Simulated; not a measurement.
## 1T-MgBrI monolayer: gap against applied field, fitted and tested on a withheld row

System: 1T-MgBrI monolayer, 1 I, 1 Mg and 1 Br in the cell. Cell as run: a = 3.993, b = 3.993, c = 21.188 Å, angles 90.0, 90.0, 120.0°, 3 atoms. From the study “1T-MgBrI monolayer in a perpendicular field”.

Method: plane-wave DFT, PBE-D3(BJ), built-in PAW; response to a field along the normal, atoms held. The program's warnings: xc potential rough in thin density. Semilocal functionals give gaps that are too small, and excitons are not included. The field series itself is without spin-orbit coupling.

The smaller of the gaps on the path and on the k-mesh, counted as 0 under 0.03 eV; in a wide-gap layer a fall can come from a state in the tilted vacuum.

Results; the value marked ? is withheld:

| applied field (V/Å) | gap (eV) |
| --- | --- |
| -0.2 | 3.4676 |
| -0.1 | ? |
| 0 | 3.5671 |
| 0.1 | 3.6104 |
| 0.2 | 3.6486 |
| 0.35 | 3.6920 |

Fit the rows given and predict the gap at applied field = -0.1 V/Å.

**Law.** A field shifts band edges to first order where they sit on different layers and to second order through mixing, so the gap is fitted as a parabola in the field. In symbols, E_g = c0 + c1 F + c2 F², with gap in eV.

**Fit.** Least squares on 5 rows gives c0 = 3.56814, c1 = 0.450178 and c2 = -0.270852.

| applied field (V/Å) | computed | fit | computed − fit |
| --- | --- | --- | --- |
| -0.2 | 3.4676 | 3.46727 | 0.00033 |
| 0 | 3.5671 | 3.56814 | -0.00104 |
| 0.1 | 3.6104 | 3.61045 | -0.00005 |
| 0.2 | 3.6486 | 3.64734 | 0.00126 |
| 0.35 | 3.6920 | 3.69252 | -0.00052 |

The linear term is 0.45 eV per V/Å and the quadratic one -0.271 eV per (V/Å)².

**Prediction.** At applied field = -0.1 V/Å the law predicts 3.52041 eV. The computed value is 3.5195 eV, 0.00091 below the prediction (under 0.1 % of it). The row lies between fitted rows, so this is an interpolation. The miss is about equal to the rms residual of the fit, 0.00078.

Measured cost of this study's runs, whether or not they are used above (PBE-D3(BJ), MgIBr, 3 atoms, k-mesh 12×12×1, cutoff 420 eV), all on 2 threads of Arm Neoverse N1, shared host:

| run | runs | wall time |
| --- | --- | --- |
| SCF, bands and DOS | 2 | 35 s each |
| SCF and bands | 4 | 21 to 22 s each |

[Hosts, paths, dates, database ids (printed as entryN), source tags and the programs' standing remarks are cut or masked in the printed files.]

[Maps of the electrostatic potential energy from the program leave out the sawtooth potential of an applied field or a dipole correction, so their vacuum need not be flat; planar profiles and work functions include it.]
